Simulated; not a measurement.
Computed results, one entry a study.

**Surface bands of Mo(111), 13 layers**

The cell holds 13 atoms: 13 Mo. Its edges and angles: a = 4.455 Å, b = 4.455 Å, c = 28.912 Å, α = 90.0°, β = 90.0°, γ = 60.0°. Vacuum lies along c.

| Property | Result |
| --- | --- |
| method | plane-wave DFT, PBE, built-in PAW (and 2 further levels or steps) |
| program | unnamed code |
| settings of one run | cutoff 420 eV, 12×12×1 k-mesh, Fermi-Dirac occupations, smearing width 0.05 eV, surface Mo(111), 13 layers, PAW set soft 2 |
| cost | 5 runs, 68 min in all on 4 threads of Arm Neoverse V1, shared host (the runs of this entry) |
| notes | The program’s warnings: xc potential rough in thin density. The in-plane lattice is held at a typed value, so part of the relaxation answers the strain against the functional’s own lattice constant. Image-potential states are missing at this level, since the potential falls off too fast in the vacuum. |
| work function | 3.90 eV |
| largest split over 2k that stays linear in k | 0.533 eV Å |
| surface-weighted level nearest the Fermi level at the zone centre | -0.975 eV |
| surface-weighted level nearest the Fermi level at K | -0.649 eV |
| surface-weighted level nearest the Fermi level at M | -1.75 eV |

12 levels at the symmetry points, from 3 eV under the Fermi level to 1.9 eV over it, pass the bound for weight on the outer layers; the nearest lies at -0.65 eV at K. Levels are listed where the outer two layers of both faces together hold 0.3 more of the projected weight than an even spread would give them (0.9 at most); these levels are without spin-orbit coupling; free-electron-like surface states are only partly caught by such projections, and levels that are merely confined by the slab can pass too.

[Hosts, paths, dates, database ids (printed as entryN), source tags and the programs' standing remarks are cut or masked in the printed files.]

[Maps of the electrostatic potential energy from the program leave out the sawtooth potential of an applied field or a dipole correction, so their vacuum need not be flat; planar profiles and work functions include it.]
